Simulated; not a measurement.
Records of electronic-structure calculations.

```
! title: Cr3FeAs, from a guessed structure to a relaxed one
! method: DFT, PBE, plane-wave PAW, files of the set soft_1, scalar-relativistic, ferromagnetic start, cell and ions relaxed at zero pressure; PAW set soft_1
! program: unnamed code
! settings: cutoff 420 eV, 7×7×7 k-mesh, Fermi-Dirac occupations, smearing width 0.05 eV, collinear spin, PAW set soft 1, starting moments 0 3 3 3 3 μB
! cost: 1 run, 25 s in all on 4 threads of Arm Neoverse V2, shared host (the runs of this entry)
! notes: In doubt: warnings of the run leave room for a lower electronic state, so energies may not be the lowest and differences between runs may mislead. The run is spin-polarised, with a total moment of -3.78 μB a cell (absolute 11.23). The program’s warnings: other magnetic order and seeded moment not kept. The program estimates, without running it, that another magnetic order lies lower than the one relaxed here.
! space group, relaxed: Pm-3m
! conventional cell: a = 4.450, b = 4.450, c = 4.450 Å; α = 90.0°, β = 90.0°, γ = 90.0°
! volume per atom: 17.62 Å³ (guess 14.36)
! total moment: 3.78 μB in the cell of 5 atoms
CELL_PARAMETERS angstrom
4.44968 0.00000 0.00000
0.00000 4.44968 0.00000
0.00000 0.00000 4.44968
ATOMIC_POSITIONS crystal
As 0.50000 0.50000 0.50000
Fe 0.00000 0.00000 0.00000
Cr 0.50000 0.50000 0.00000
Cr 0.50000 0.00000 0.50000
Cr 0.00000 0.50000 0.50000
```

[Logs are printed without paths, hosts, clocks, repeated set-up lines and the standing remarks that a program may print on its own settings, such as how far it seeks lower states.]

[Hosts, paths, dates, database ids (printed as entryN), source tags and the programs' standing remarks are cut or masked in the printed files.]
